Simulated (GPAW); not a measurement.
# Work function of Nb2CS2 MXene monolayer at several levels

How far do functional and basis move the work function of Nb2CS2 MXene monolayer?

Method: GPAW, PAW setups; layer in a repeated cell with vacuum, relaxation of atoms and in-plane cell, in the first sound run; inputs show where later runs differ, in GPAW 26.7.0.

## 1. Set-up

The cell holds 5 atoms: 2 S, 2 Nb and 1 C. Cell: a = 3.151 Å, b = 3.151 Å, c = 21.992 Å, α = 90.0°, β = 90.0°, γ = 120.0°. Vacuum lies along c.

## 2. Relaxing the atoms

Forces are removed first; all later runs use this geometry.

Contents of run.py:

```python
import json
import numpy as np
from ase import Atoms
from ase.filters import FrechetCellFilter
from ase.optimize import BFGS
from gpaw import GPAW, PW

slab = Atoms(
    ['S', 'Nb', 'C', 'Nb', 'S'],
    positions=[
        [-0.00000, 1.81899, 8.00000],
        [1.57529, 0.90949, 9.75270],
        [0.00000, 0.00000, 10.99584],
        [-0.00000, 1.81899, 12.23897],
        [1.57529, 0.90949, 13.99167]],
    cell=[[3.15058, 0.0, 0.0], [-1.57529, 2.72848, 0.0], [0.0, 0.0, 21.9917]],
    pbc=[True, True, True])

slab.calc = GPAW(mode=PW(600), xc='PBE', kpts={'size': (12, 12, 1), 'gamma': True},
                 occupations={'name': 'fermi-dirac', 'width': 0.05}, nbands='160%',
                 convergence={'density': 1e-05}, maxiter=200,
                 symmetry={'tolerance': 1e-3}, txt='slab.txt')
result = {}
# The in-plane cell is free; stress needs a cell that repeats along all three vectors
path = []
opt = BFGS(FrechetCellFilter(slab, mask=[1, 1, 0, 0, 0, 1]), maxstep=0.2)
opt.attach(lambda: path.append((slab.get_potential_energy(), slab.positions.tolist(), slab.get_forces().tolist())))
result['relaxed'] = bool(opt.run(fmax=0.02, steps=45))
result['path'] = path
result['cell'] = slab.cell.tolist()
print('in-plane lattice', slab.cell.cellpar().round(4)[[0, 1, 5]])
energy = slab.get_potential_energy()
fermi = slab.calc.get_fermi_level()
v = slab.calc.get_electrostatic_potential().mean((0, 1)) - fermi
n = slab.calc.get_pseudo_density().mean((0, 1))
L = slab.cell[2, 2]
z = np.arange(len(v)) * L / len(v)
low, high = slab.positions[:, 2].min(), slab.positions[:, 2].max()
below, above = np.interp([low - 5.8, high + 5.8], z, v)
slopes = [np.interp(x, z, np.gradient(v, z)) for x in (low - 5.8, high + 5.8)]
eps = np.array([[slab.calc.get_eigenvalues(k, s) for k in range(len(slab.calc.get_ibz_k_points()))]
                for s in range(slab.calc.get_number_of_spins())]) - fermi
top, bottom = eps[eps < 0].max(), eps[eps > 0].min()
dipole = slab.get_dipole_moment()[2]
print(f'energy {energy:.4f} eV, Fermi level {fermi:.4f} eV, dipole {dipole:.5f} e A')
print(f'potential 5.8 A off the faces, from the Fermi level: lower {below:.4f} eV, upper {above:.4f} eV')
print(f'slope of the potential there: lower {slopes[0]:.5f}, upper {slopes[1]:.5f} eV/A')
print(f'nearest levels on the mesh: {top:.4f} and {bottom:.4f} eV')
print('magnetic moment', round(slab.get_magnetic_moment(), 3))
result.update(energy=energy, fermi=fermi, dipole=dipole, below=below, above=above, slopes=slopes, edges=[top, bottom],
              z=z.tolist(), v=v.tolist(), n=n.tolist(), positions=slab.positions.tolist(),
              forces=slab.get_forces(apply_constraint=False).tolist(), moments=slab.get_magnetic_moments().tolist())
json.dump(result, open('result.json', 'w'))
```

Command:

```sh
$ OMP_NUM_THREADS=1 OPENBLAS_NUM_THREADS=1 python run.py
```

The program printed:

```text
Step          Energy          fmax
BFGS:    0      -42.434336        0.946785
BFGS:    1      -42.478402        0.869515
BFGS:    2      -42.631506        1.012688
BFGS:    3      -42.682420        1.017129
BFGS:    4      -42.729219        0.546152
BFGS:    5      -42.738490        0.184923
BFGS:    6      -42.741194        0.139484
BFGS:    7      -42.742346        0.119726
BFGS:    8      -42.743301        0.057220
BFGS:    9      -42.743520        0.018484
in-plane lattice [  3.2774   3.2774 120.    ]
energy -42.7345 eV, Fermi level 0.1099 eV, dipole -0.00043 e A
potential 5.8 A off the faces, from the Fermi level: lower 5.5683 eV, upper 5.5702 eV
slope of the potential there: lower -0.00041, upper -0.00039 eV/A
nearest levels on the mesh: -0.0667 and 0.0229 eV
magnetic moment 0.0
```

It took 12 min on 1 thread of Arm Neoverse V2, shared host; peak memory 0.45 GiB.

Numbers from this step:

```yaml
dipole_along_the_normal: -4.34e-4 e·Å
levels_nearest_the_fermi_level_on_the_mesh: -0.06665, 0.02287 eV from the Fermi level
```

The electrostatic potential energy of an electron (without an applied field's), less the Fermi level, planar mean oscillates, so the rows of the table below give means over windows of 1.67 Å about each position, cut where the curve ends. Its maxima inside the range that stand out by 2 % of the span (Å: eV): 8.9: -5.02, 10.6: -8.65, 11.4: -8.65, 13.1: -5.02. Its minima: 8.2: -17.4, 9.8: -21.5, 11.0: -11.9, 12.2: -21.5, 13.8: -17.4.

Table of electrostatic potential energy of an electron (without an applied field's), less the Fermi level, planar mean by z; means over each step:

z (Å), electrostatic potential energy of an electron (without an applied field's), less the Fermi level, planar mean (eV) and a bar from the least value:
```
     0.83        5.6 ##############################
     2.50        5.6 ##############################
     4.17        5.6 ##############################
     5.84        5.5 ##############################
     7.51       -3.6 ###############
     9.18      -12.5 #
    10.86      -11.0 ####
    12.52      -13.3 
    14.20       -6.3 ###########
    15.86        5.4 ##############################
    17.54        5.6 ##############################
    19.20        5.6 ##############################
    20.88        5.6 ##############################
```

Table of pseudo valence density, planar mean by z:

```tsv
z (Å)	pseudo valence density, planar mean (e/Å³)
5.0	1.2e-4
5.5	5.7e-4
6.0	0.00273
6.5	0.0135
7.0	0.0678
7.5	0.257
8.0	0.382
8.5	0.463
9.0	0.432
9.5	0.914
10.0	1.13
10.5	0.582
11.0	0.544
11.5	0.585
12.0	1.14
12.5	0.900
13.0	0.430
13.5	0.463
14.0	0.383
14.5	0.252
15.0	0.0663
15.5	0.0132
16.0	0.00264
16.5	5.5e-4
17.0	1.2e-4
```

The relaxation lowered the energy of the cell by 0.308 eV (energies extrapolated to zero smearing; the optimiser's log prints free energies). The largest force left on a free atom is 0.018 eV/Å.

## 3. Plane waves, PBE

With the geometry fixed, the planar mean of the potential gives the vacuum level on each side.

This step: GPAW, PAW setups; slab in vacuum (GPAW 26.7.0).

The cell differs from the one that the last finished run ended in (c 21.992 → 21.655 Å).

run.py, as its differences from that of step 2:

```diff
@@ -3,4 +3,2 @@
 from ase import Atoms
-from ase.filters import FrechetCellFilter
-from ase.optimize import BFGS
 from gpaw import GPAW, PW
@@ -10,23 +8,16 @@
     positions=[
-        [-0.00000, 1.81899, 8.00000],
-        [1.57529, 0.90949, 9.75270],
-        [0.00000, 0.00000, 10.99584],
-        [-0.00000, 1.81899, 12.23897],
-        [1.57529, 0.90949, 13.99167]],
-    cell=[[3.15058, 0.0, 0.0], [-1.57529, 2.72848, 0.0], [0.0, 0.0, 21.9917]],
-    pbc=[True, True, True])
+        [-0.00000, 1.89223, 8.00000],
+        [1.63872, 0.94611, 9.63652],
+        [0.00000, 0.00000, 10.82744],
+        [-0.00000, 1.89223, 12.01835],
+        [1.63872, 0.94611, 13.65487]],
+    cell=[[3.27744, -0.0, 0.0], [-1.63872, 2.83835, 0.0], [0.0, 0.0, 21.6549]],
+    pbc=[True, True, False])
 
-slab.calc = GPAW(mode=PW(600), xc='PBE', kpts={'size': (12, 12, 1), 'gamma': True},
+slab.calc = GPAW(mode=PW(500), xc='PBE', kpts={'size': (12, 12, 1), 'gamma': True},
                  occupations={'name': 'fermi-dirac', 'width': 0.05}, nbands='160%',
                  convergence={'density': 1e-05}, maxiter=200,
+                 poissonsolver={'dipolelayer': 'xy'},
                  symmetry={'tolerance': 1e-3}, txt='slab.txt')
 result = {}
-# The in-plane cell is free; stress needs a cell that repeats along all three vectors
-path = []
-opt = BFGS(FrechetCellFilter(slab, mask=[1, 1, 0, 0, 0, 1]), maxstep=0.2)
-opt.attach(lambda: path.append((slab.get_potential_energy(), slab.positions.tolist(), slab.get_forces().tolist())))
-result['relaxed'] = bool(opt.run(fmax=0.02, steps=45))
-result['path'] = path
-result['cell'] = slab.cell.tolist()
-print('in-plane lattice', slab.cell.cellpar().round(4)[[0, 1, 5]])
 energy = slab.get_potential_energy()
```

The program printed:

```text
energy -42.7163 eV, Fermi level 0.1977 eV, dipole -0.00045 e A
potential 5.8 A off the faces, from the Fermi level: lower 5.5656 eV, upper 5.5744 eV
slope of the potential there: lower 0.00004, upper -0.00004 eV/A
nearest levels on the mesh: -0.0667 and 0.0229 eV
magnetic moment 0.0
```

It took 72 s on 1 thread; peak memory 0.26 GiB.

Numbers from this step:

- dipole along the normal: -4.48e-4 e·Å
- levels nearest the Fermi level on the mesh: -0.06667, 0.02287 eV from the Fermi level
- upper work function: 5.574 eV
- lower work function: 5.566 eV

Table of electrostatic potential energy of an electron (without an applied field's), less the Fermi level, planar mean by z:

z (Å), electrostatic potential energy of an electron (without an applied field's), less the Fermi level, planar mean (eV) and a bar from the least value:
```
      0.0        5.6 ##############################
      0.5        5.6 ##############################
      1.0        5.6 ##############################
      1.5        5.6 ##############################
      2.0        5.6 ##############################
      2.5        5.6 ##############################
      3.0        5.6 ##############################
      3.5        5.6 ##############################
      4.0        5.6 ##############################
      4.5        5.6 ##############################
      5.0        5.6 ##############################
      5.5        5.5 ##############################
      6.0        5.5 ##############################
      6.5        5.2 ##############################
      7.0        3.5 ############################
      7.5       -3.8 ####################
      8.0      -17.3 #####
      8.5       -6.7 ################
      9.0       -8.1 ###############
      9.5      -20.4 #
     10.0      -15.5 #######
     10.5       -8.9 ##############
     11.0      -10.4 ############
     11.5      -11.7 ###########
     12.0      -21.5 
     12.5      -11.8 ###########
     13.0       -5.2 ##################
     13.5      -15.4 #######
     14.0       -8.4 ###############
     14.5        2.3 ##########################
     15.0        4.9 #############################
     15.5        5.4 ##############################
     16.0        5.5 ##############################
     16.5        5.6 ##############################
     17.0        5.6 ##############################
     17.5        5.6 ##############################
     18.0        5.6 ##############################
     18.5        5.6 ##############################
     19.0        5.6 ##############################
     19.5        5.6 ##############################
     20.0        5.6 ##############################
     20.5        5.6 ##############################
     21.0        5.6 ##############################
     21.5        5.6 ##############################
```

Pseudo valence density, planar mean against z:

z (Å), pseudo valence density, planar mean (e/Å³) and a bar:
```
        4       0.00 
        5       0.00 
        6       0.00 
        7       0.11 ###
        8       0.38 #########
        9       0.50 ############
       10       0.88 ####################
       11       0.55 #############
       12       1.29 ##############################
       13       0.43 ##########
       14       0.38 #########
       15       0.04 #
       16       0.00 
       17       0.00
```

The potential is flat to 3.6e-5 eV/Å where it is read, so the vacuum is wide enough.

## 4. OptPBE vdW: xc = "optPBE-vdW"

The same geometry under optPBE-vdW, to see how far the functional moves the levels against the vacuum (the van der Waals functionals take revPBE setups).

run.py, as its differences from that of step 3:

```diff
@@ -16,3 +16,3 @@
 
-slab.calc = GPAW(mode=PW(500), xc='PBE', kpts={'size': (12, 12, 1), 'gamma': True},
+slab.calc = GPAW(mode=PW(500), xc='optPBE-vdW', kpts={'size': (12, 12, 1), 'gamma': True},
                  occupations={'name': 'fermi-dirac', 'width': 0.05}, nbands='160%',
```

The program printed:

```text
energy -81.9183 eV, Fermi level 0.0371 eV, dipole -0.00045 e A
potential 5.8 A off the faces, from the Fermi level: lower 5.8031 eV, upper 5.8119 eV
slope of the potential there: lower 0.00004, upper -0.00004 eV/A
nearest levels on the mesh: -0.0788 and 0.0283 eV
magnetic moment 0.0
```

It took 87 s on 1 thread; peak memory 0.45 GiB.

Numbers from this step:

| Item | Value |
| --- | --- |
| dipole along the normal | -4.47e-4 e·Å |
| levels nearest the Fermi level on the mesh | -0.07885, 0.02826 eV from the Fermi level |
| upper work function | 5.812 eV |
| lower work function | 5.803 eV |

The electrostatic potential energy of an electron (without an applied field's), less the Fermi level, planar mean by z:

z (Å), electrostatic potential energy of an electron (without an applied field's), less the Fermi level, planar mean (eV) and a bar from the least value:
```
      0.0        5.8 ##############################
      0.5        5.8 ##############################
      1.0        5.8 ##############################
      1.5        5.8 ##############################
      2.0        5.8 ##############################
      2.5        5.8 ##############################
      3.0        5.8 ##############################
      3.5        5.8 ##############################
      4.0        5.8 ##############################
      4.5        5.8 ##############################
      5.0        5.8 ##############################
      5.5        5.8 ##############################
      6.0        5.7 ##############################
      6.5        5.3 #############################
      7.0        3.7 ############################
      7.5       -3.7 ####################
      8.0      -17.2 #####
      8.5       -6.7 ################
      9.0       -8.1 ###############
      9.5      -20.4 #
     10.0      -15.5 #######
     10.5       -8.9 ##############
     11.0      -10.4 ############
     11.5      -11.7 ###########
     12.0      -21.5 
     12.5      -11.8 ###########
     13.0       -5.2 ##################
     13.5      -15.3 #######
     14.0       -8.3 ##############
     14.5        2.4 ##########################
     15.0        5.1 #############################
     15.5        5.7 ##############################
     16.0        5.8 ##############################
     16.5        5.8 ##############################
     17.0        5.8 ##############################
     17.5        5.8 ##############################
     18.0        5.8 ##############################
     18.5        5.8 ##############################
     19.0        5.8 ##############################
     19.5        5.8 ##############################
     20.0        5.8 ##############################
     20.5        5.8 ##############################
     21.0        5.8 ##############################
     21.5        5.8 ##############################
```

The pseudo valence density, planar mean by z:

```tsv
z (Å)	pseudo valence density, planar mean (e/Å³)
4	1.3e-5
5	2.6e-4
6	0.00499
7	0.113
8	0.385
9	0.500
10	0.875
11	0.545
12	1.29
13	0.433
14	0.380
15	0.0403
16	0.00181
17	9.4e-5
```

Force by atom:

```tsv
atom	x (eV/Å)	y (eV/Å)	z (eV/Å)	size
S1	0.000	0.000	-0.237	0.237
Nb2	0.000	0.000	-0.093	0.093
C3	0.000	0.000	0.000	0.000
Nb4	0.000	0.000	0.093	0.093
S5	0.000	0.000	0.237	0.237
```

The upper face's work function is 5.812 eV, against 5.574 eV in the first plane-wave PBE run at this geometry.

## 5. Self-consistent run: xc = "revPBE"

The same geometry under revPBE, to see how far the functional moves the levels against the vacuum.

run.py, as its differences from that of step 4:

```diff
@@ -16,3 +16,3 @@
 
-slab.calc = GPAW(mode=PW(500), xc='optPBE-vdW', kpts={'size': (12, 12, 1), 'gamma': True},
+slab.calc = GPAW(mode=PW(500), xc='revPBE', kpts={'size': (12, 12, 1), 'gamma': True},
                  occupations={'name': 'fermi-dirac', 'width': 0.05}, nbands='160%',
```

The program printed:

```text
energy -40.9186 eV, Fermi level 0.2791 eV, dipole -0.00045 e A
potential 5.8 A off the faces, from the Fermi level: lower 5.4720 eV, upper 5.4808 eV
slope of the potential there: lower 0.00004, upper -0.00004 eV/A
nearest levels on the mesh: -0.0753 and 0.0245 eV
magnetic moment 0.0
```

Elapsed: 72 s, on 1 thread; peak memory 0.26 GiB.

Numbers from this step:

- dipole along the normal: -4.48e-4 e·Å
- levels nearest the Fermi level on the mesh: -0.07526, 0.02449 eV from the Fermi level
- upper work function: 5.481 eV
- lower work function: 5.472 eV

The upper face's work function is 5.481 eV, against 5.574 eV in the first plane-wave PBE run at this geometry.

## 6. Self-consistent run: xc = "vdW-DF2"

The same geometry under vdW-DF2, to see how far the functional moves the levels against the vacuum (the van der Waals functionals take revPBE setups).

run.py, as its differences from that of step 5:

```diff
@@ -16,3 +16,3 @@
 
-slab.calc = GPAW(mode=PW(500), xc='revPBE', kpts={'size': (12, 12, 1), 'gamma': True},
+slab.calc = GPAW(mode=PW(500), xc='vdW-DF2', kpts={'size': (12, 12, 1), 'gamma': True},
                  occupations={'name': 'fermi-dirac', 'width': 0.05}, nbands='160%',
```

The program printed:

```text
energy -263.6757 eV, Fermi level -0.0300 eV, dipole -0.00045 e A
potential 5.8 A off the faces, from the Fermi level: lower 5.9629 eV, upper 5.9717 eV
slope of the potential there: lower 0.00003, upper -0.00003 eV/A
nearest levels on the mesh: -0.1156 and 0.0249 eV
magnetic moment 0.0
```

The job ended after 89 s (1 thread; peak memory 0.45 GiB).

This step gave:

- levels nearest the Fermi level on the mesh: -0.1156, 0.02492 eV from the Fermi level
- upper work function: 5.972 eV
- lower work function: 5.963 eV

The electrostatic potential energy of an electron (without an applied field's), less the Fermi level, planar mean oscillates, so the rows of the table below give means over windows of 1.74 Å about each position, cut where the curve ends. Its maxima inside the range that stand out by 2 % of the span (Å: eV): 8.7: -5.14, 10.4: -8.68, 11.2: -8.68, 13.0: -5.14. Its minima: 8.0: -17.3, 9.7: -21.8, 10.8: -12.0, 12.0: -21.8, 13.6: -17.3.

The electrostatic potential energy of an electron (without an applied field's), less the Fermi level, planar mean by z; means over each step:

```tsv
z (Å)	electrostatic potential energy of an electron (without an applied field's), less the Fermi level, planar mean (eV)
0.87	5.96
2.61	5.96
4.35	5.96
6.09	5.60
7.83	-7.15
9.57	-13.9
11.31	-13.5
13.05	-11.5
14.79	2.37
16.53	5.95
18.27	5.97
20.01	5.97
```

The upper face's work function is 5.972 eV, against 5.574 eV in the first plane-wave PBE run at this geometry.

[end of part 1 of 2]

[Logs are printed without paths, hosts, clocks, repeated set-up lines and the standing remarks that a program may print on its own settings, such as how far it seeks lower states.]

[Hosts, paths, dates, database ids (printed as entryN), source tags and the programs' standing remarks are cut or masked in the printed files.]
